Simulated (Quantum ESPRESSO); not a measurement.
# CdGe (Pm-3m): zone-centre phonons, part 2 of 2

Which modes does CdGe (Pm-3m) have at the zone centre?

Quantum ESPRESSO 7.5; DFT LDA, scalar-relativistic, plane waves, GBRV ultrasoft pseudopotentials.

So far. Step 2 (A probe with smearing): No gap opens on this mesh, so smearing is kept; the start stands at 0.71 GPa. The relaxed cell has a = 3.395 Å (conventional setting).

The structure was built from a prototype and need not be the compound's stable phase.

### 5. Linear response at Γ

At q = 0 one unit cell holds all displacements; symmetry groups them into irreducible representations that are solved one by one. With smeared occupations no response to a homogeneous field can be asked.

The input, ph.in:

```
phonons
 &inputph
    prefix='x',
    outdir='./tmp',
    fildyn='g.dyn',
    tr2_ph=1.0d-18,
    alpha_mix(1)=0.4,
    nmix_ph=8,
 /
0.000000000000 0.000000000000 0.000000000000
```

Command:

```
$ OMP_NUM_THREADS=1 mpirun -n 4 ph.x -nk 4 -in ph.in > ph.out
```

The log of the run:

```text
[banners, grids, parts of the stress and lines that vanish by symmetry left out]
[banner, memory and clock lines left out]
Program PHONON v.7.5

     ./tmp/x.save/

     IMPORTANT: XC functional enforced from input :
     Exchange-correlation= PZ
                           (   1   1   0   0   0   0   0)
     Any further DFT definition will be discarded
     Please, verify this is what you really want

     G-vector sticks info

     negative rho (up, down):  2.101E-02 0.000E+00
     Reading collected, re-writing distributed wavefunctions in ./tmp/

     Number and degeneracy of irreps per q-point
       N         xq(1)         xq(2)         xq(3)   N irreps
       1   0.000000000   0.000000000   0.000000000       2
        3   3

     Calculation of q =    0.0000000   0.0000000   0.0000000

     phonons

     bravais-lattice index     =            1
     lattice parameter (alat)  =       6.4159  a.u.
     unit-cell volume          =     264.1057 (a.u.)^3
     number of atoms/cell      =            2
     number of atomic types    =            2
     kinetic-energy cut-off    =      45.0000  Ry
     charge density cut-off    =     270.0000  Ry
     convergence threshold     =      1.0E-18
     beta                      =       0.4000
     number of iterations used =            8
     Exchange-correlation= PZ
                           (   1   1   0   0   0   0   0)

     celldm(1)=    6.41592  celldm(2)=    0.00000  celldm(3)=    0.00000
     celldm(4)=    0.00000  celldm(5)=    0.00000  celldm(6)=    0.00000

     crystal axes: (cart. coord. in units of alat)
               a(1) = (  1.0000  0.0000  0.0000 )
               a(2) = (  0.0000  1.0000  0.0000 )
               a(3) = (  0.0000  0.0000  1.0000 )

     reciprocal axes: (cart. coord. in units 2 pi/alat)
               b(1) = (  1.0000  0.0000  0.0000 )
               b(2) = (  0.0000  1.0000  0.0000 )
               b(3) = (  0.0000  0.0000  1.0000 )

     Atoms inside the unit cell:

     Cartesian axes

     site n.  atom      mass           positions (alat units)
        1  Cd    112.4140   tau(    1) = (    0.00000    0.00000    0.00000  )
        2  Ge     72.6300   tau(    2) = (    0.50000    0.50000    0.50000  )

     Computing dynamical matrix for
                    q = (   0.0000000   0.0000000   0.0000000 )

     49 Sym.Ops. (with q -> -q+G )

     G cutoff =  281.5286  (  19837 G-vectors)     FFT grid: ( 36, 36, 36)
     G cutoff =  187.6857  (  10827 G-vectors)  smooth grid: ( 27, 27, 27)

     number of k points=    84  Marzari-Vanderbilt smearing, width (Ry)=  0.0200
                       cart. coord. in units 2pi/alat
        k(    1) = (   0.0000000   0.0000000   0.0000000), wk =   0.0011574
        k(    2) = (   0.0000000   0.0000000   0.0833333), wk =   0.0069444
        k(    3) = (   0.0000000   0.0000000   0.1666667), wk =   0.0069444
        [... further k-points left out ...]

     PseudoPot. # 1 for Cd read from file:
     ./pseudo/Cd.upf
     Pseudo is Ultrasoft + core correction, Zval = 12.0
     Using radial grid of  889 points,  6 beta functions with:
                l(1) =   0
                l(2) =   0
                l(3) =   1
                l(4) =   1
                l(5) =   2
                l(6) =   2
     Q(r) pseudized with  6 coefficients,  rinner =    1.000   1.000   1.000
                                                       1.000   1.000

     PseudoPot. # 2 for Ge read from file:
     ./pseudo/Ge.upf
     Pseudo is Ultrasoft + core correction, Zval = 14.0
     Using radial grid of  873 points,  6 beta functions with:
                l(1) =   0
                l(2) =   0
                l(3) =   1
                l(4) =   1
                l(5) =   2
                l(6) =   2
     Q(r) pseudized with  8 coefficients,  rinner =    1.400   1.400   1.400
                                                       1.400   1.400

     Mode symmetry, O_h (m-3m)  point group:

     Atomic displacements:
     There are    2 irreducible representations

     Representation     1      3 modes -  To be done

     Representation     2      3 modes -  To be done

     Alpha used in Ewald sum =   2.6000

     negative rho (up, down):  2.101E-02 0.000E+00

     Representation #   1 modes #   1   2   3

     Self-consistent Calculation
      iter #   1   av.it.:   5.9
      thresh= 1.000E-02 alpha_mix =  0.400 |ddv_scf|^2 =  7.623E-06
      iter #   2   av.it.:   9.8
      thresh= 2.761E-04 alpha_mix =  0.400 |ddv_scf|^2 =  6.105E-07
      iter #   3   av.it.:   9.8
      thresh= 7.813E-05 alpha_mix =  0.400 |ddv_scf|^2 =  4.646E-08
      iter #   4   av.it.:  10.6
      thresh= 2.155E-05 alpha_mix =  0.400 |ddv_scf|^2 =  2.537E-09
      iter #   5   av.it.:  11.0
      thresh= 5.037E-06 alpha_mix =  0.400 |ddv_scf|^2 =  1.279E-11
      iter #   6   av.it.:  11.5
      thresh= 3.576E-07 alpha_mix =  0.400 |ddv_scf|^2 =  1.396E-12
      iter #   7   av.it.:  11.8
      thresh= 1.181E-07 alpha_mix =  0.400 |ddv_scf|^2 =  1.327E-14
      iter #   8   av.it.:  11.9
      thresh= 1.152E-08 alpha_mix =  0.400 |ddv_scf|^2 =  6.765E-17
      iter #   9   av.it.:   9.7
      thresh= 8.225E-10 alpha_mix =  0.400 |ddv_scf|^2 =  1.724E-17
      iter #  10   av.it.:  11.6
      thresh= 4.152E-10 alpha_mix =  0.400 |ddv_scf|^2 =  1.514E-20

     End of self-consistent calculation

     Convergence has been achieved

     Representation #   2 modes #   4   5   6

     Self-consistent Calculation
      iter #   1   av.it.:   4.8
      thresh= 1.000E-02 alpha_mix =  0.400 |ddv_scf|^2 =  3.351E-06
      iter #   2   av.it.:  10.0
      thresh= 1.831E-04 alpha_mix =  0.400 |ddv_scf|^2 =  7.668E-08
      iter #   3   av.it.:  10.5
      thresh= 2.769E-05 alpha_mix =  0.400 |ddv_scf|^2 =  2.606E-09
      iter #   4   av.it.:  11.6
      thresh= 5.105E-06 alpha_mix =  0.400 |ddv_scf|^2 =  7.953E-11
      iter #   5   av.it.:  11.8
      thresh= 8.918E-07 alpha_mix =  0.400 |ddv_scf|^2 =  6.007E-13
      iter #   6   av.it.:  11.3
      thresh= 7.751E-08 alpha_mix =  0.400 |ddv_scf|^2 =  1.182E-13
      iter #   7   av.it.:  11.8
      thresh= 3.439E-08 alpha_mix =  0.400 |ddv_scf|^2 =  1.236E-15
      iter #   8   av.it.:  11.6
      thresh= 3.515E-09 alpha_mix =  0.400 |ddv_scf|^2 =  3.385E-18
      iter #   9   av.it.:  11.7
      thresh= 1.840E-10 alpha_mix =  0.400 |ddv_scf|^2 =  5.512E-19

     End of self-consistent calculation

     Convergence has been achieved

     Number of q in the star =    1
     List of q in the star:
          1   0.000000000   0.000000000   0.000000000

     Diagonalizing the dynamical matrix

     q = (    0.000000000   0.000000000   0.000000000 )

 **************************************************************************
     freq (    1) =      -0.160135 [THz] =      -5.341534 [cm-1]
     freq (    2) =      -0.160135 [THz] =      -5.341534 [cm-1]
     freq (    3) =      -0.160135 [THz] =      -5.341534 [cm-1]
     freq (    4) =       3.159090 [THz] =     105.375890 [cm-1]
     freq (    5) =       3.159090 [THz] =     105.375890 [cm-1]
     freq (    6) =       3.159090 [THz] =     105.375890 [cm-1]
 **************************************************************************

     Mode symmetry, O_h (m-3m)  point group:

     freq (   1-   3) =         -5.3  [cm-1]   --> T_1u G_15  G_4- I
     freq (   4-   6) =        105.4  [cm-1]   --> T_1u G_15  G_4- I
```

Elapsed: 2.3 min, on 4 MPI ranks of Arm Neoverse V1, shared host; 9.3 min of CPU time.

This step gave:

```
largest acoustic frequency at the zone centre before the sum rule : -5.34 cm⁻¹
highest optical zone-centre mode (no LO-TO term)                  : 105.4 cm⁻¹
lowest optical zone-centre mode                                   : 105.4 cm⁻¹
```

The acoustic modes at Γ come out as far as 5.3 cm⁻¹ from zero, where they should vanish, a small numerical error.

### 6. Zone-centre analysis

A rigid shift of the crystal must cost nothing, but grids and finite bases break this; the acoustic sum rule is imposed before the matrix is diagonalised again.

The input, dynmat.in:

```
 &input
    fildyn='g.dyn',
    asr='simple',
    fileig='dynmat.eig',
 /
```

Command:

```
$ dynmat.x -in dynmat.in > dynmat.out
```

The log of the run:

```text
[banner, memory and clock lines left out]
Program DYNMAT v.7.5

     Reading Dynamical Matrix from file g.dyn
     ...Force constants read
     ...epsilon and Z* not read (not found on file)
     A direction for q was not specified:TO-LO splitting will be absent

     Polarizability (A^3 units)
     multiply by 1.000000 for Clausius-Mossotti correction
         0.000000    0.000000    0.000000
         0.000000    0.000000    0.000000
         0.000000    0.000000    0.000000

     IR activities are in (D/A)^2/amu units

# mode   [cm-1]    [THz]      IR
    1     -0.00   -0.0000    0.0000
    2     -0.00   -0.0000    0.0000
    3     -0.00   -0.0000    0.0000
    4    105.56    3.1645    0.0000
    5    105.56    3.1645    0.0000
    6    105.56    3.1645    0.0000
```

Wall time 0.45 s (1 thread).

Numbers from this step:

```
highest optical zone-centre mode (no LO-TO term) : 105.6 cm⁻¹
lowest optical zone-centre mode                  : 105.6 cm⁻¹
```

Unit eigenvectors of the mass-weighted matrix after the sum rule; no LO-TO term. Modes at Γ, with each element's share of the kinetic energy:

```
mode  frequency (cm⁻¹)  symmetry  Cd %  Ge %
   1               0.0  acoustic    61    39
   2               0.0  acoustic    61    39
   3               0.0  acoustic    61    39
   4             105.6       T1u    39    61
   5             105.6       T1u    39    61
   6             105.6       T1u    39    61
```

Displacements in mode 4 (105.6 cm⁻¹), the largest set to 1:
```
Cd1  0.00 -0.65  0.00
Ge2  0.00  1.00  0.00
```

The rule moves no optical mode by more than 0.2 cm⁻¹.

### 7. Sum rules set otherwise: a sum rule for molecules or wires on a crystal

This rule also removes rotations, which suits wires and not a crystal; it is tried to see the harm.

The input, dynmat.in:

```
 &input
    fildyn='g.dyn',
    asr='one-dim',
    fileig='dynmat.eig',
 /
```

Command:

```
$ dynmat.x -in dynmat.in > dynmat.out
```

The log of the run:

```text
[banner, memory and clock lines left out]
Program DYNMAT v.7.5

     Reading Dynamical Matrix from file g.dyn
     ...Force constants read
     ...epsilon and Z* not read (not found on file)
asr rotation axis in 1D system=    3
     Acoustic Sum Rule: || Z*(ASR) - Z*(orig)|| =    0.000000E+00
     Acoustic Sum Rule: ||dyn(ASR) - dyn(orig)||=    7.422234E-02
     A direction for q was not specified:TO-LO splitting will be absent

     Polarizability (A^3 units)
     multiply by 1.000000 for Clausius-Mossotti correction
         0.000000    0.000000    0.000000
         0.000000    0.000000    0.000000
         0.000000    0.000000    0.000000

     IR activities are in (D/A)^2/amu units

# mode   [cm-1]    [THz]      IR
    1     -0.00   -0.0000    0.0000
    2      0.00    0.0000    0.0000
    3      0.00    0.0000    0.0000
    4      0.00    0.0000    0.0000
    5    105.42    3.1603    0.0000
    6    105.42    3.1603    0.0000
```

The job ended after 0.45 s (1 thread).

The run ended normally, but on settings that are not sound.

The fault: a sum rule for molecules or wires on a crystal; 1 optical mode is projected out to zero frequency, as if it were a rotation.

For a crystal the rule has to be 'simple' or 'crystal'.

Zone-centre frequencies as printed; negative means imaginary. Modes:

```
mode  frequency (cm⁻¹)
   1                 0
   2                 0
   3                 0
   4                 0
   5             105.4
   6             105.4
```

### 8. Sum rules set otherwise (asr crystal)

The rule can be imposed in more than one way; the choices should agree where the raw error is small.

The input, dynmat.in:

```
 &input
    fildyn='g.dyn',
    asr='crystal',
    fileig='dynmat.eig',
 /
```

Command:

```
$ dynmat.x -in dynmat.in > dynmat.out
```

The log of the run:

```text
[banner, memory and clock lines left out]
Program DYNMAT v.7.5

     Reading Dynamical Matrix from file g.dyn
     ...Force constants read
     ...epsilon and Z* not read (not found on file)
     Acoustic Sum Rule: || Z*(ASR) - Z*(orig)|| =    0.000000E+00
     Acoustic Sum Rule: ||dyn(ASR) - dyn(orig)||=    4.396765E-04
     A direction for q was not specified:TO-LO splitting will be absent

     Polarizability (A^3 units)
     multiply by 1.000000 for Clausius-Mossotti correction
         0.000000    0.000000    0.000000
         0.000000    0.000000    0.000000
         0.000000    0.000000    0.000000

     IR activities are in (D/A)^2/amu units

# mode   [cm-1]    [THz]      IR
    1     -0.00   -0.0000    0.0000
    2      0.00    0.0000    0.0000
    3      0.00    0.0000    0.0000
    4    105.42    3.1603    0.0000
    5    105.42    3.1603    0.0000
    6    105.42    3.1603    0.0000
```

Wall time 0.45 s (1 thread).

This step gave:

| Quantity | Value |
| --- | --- |
| highest optical zone-centre mode (no LO-TO term) | 105.4 cm⁻¹ |
| lowest optical zone-centre mode | 105.4 cm⁻¹ |

Zone-centre frequencies as printed; negative means imaginary. Modes:

```
mode  frequency (cm⁻¹)
   1                 0
   2                 0
   3                 0
   4             105.4
   5             105.4
   6             105.4
```

Against the first rule no mode moves by more than 0.2 cm⁻¹.

### 9. What came out

```
space group after relaxation                                           : Pm-3m
volume per atom                                                        : 19.6 Å³
highest optical zone-centre mode (no LO-TO term)                       : 105.6 cm⁻¹
imaginary optical modes at the zone centre (no q mesh in this session) : none
```

At the LDA level the optical modes of CdGe (Pm-3m) at the zone centre lie at 106 cm⁻¹. The base run is for a cell under 0.47 GPa; after a relaxation such a stress comes from settings that changed since (cutoff, k mesh or smearing). These are harmonic frequencies at zero temperature: anharmonic shifts and linewidths and thermal expansion are left out. In a metal the frequencies hang on the k mesh and the smearing, most of all near Kohn anomalies. The structure is a hypothetical one, built on a prototype.

[Host names and launcher messages were left out of these logs when they were recorded.]

[Logs are printed without paths, hosts, clocks, repeated set-up lines and the standing remarks that a program may print on its own settings, such as how far it seeks lower states.]

[Hosts, paths, dates, database ids (printed as entryN), source tags and the programs' standing remarks are cut or masked in the printed files.]
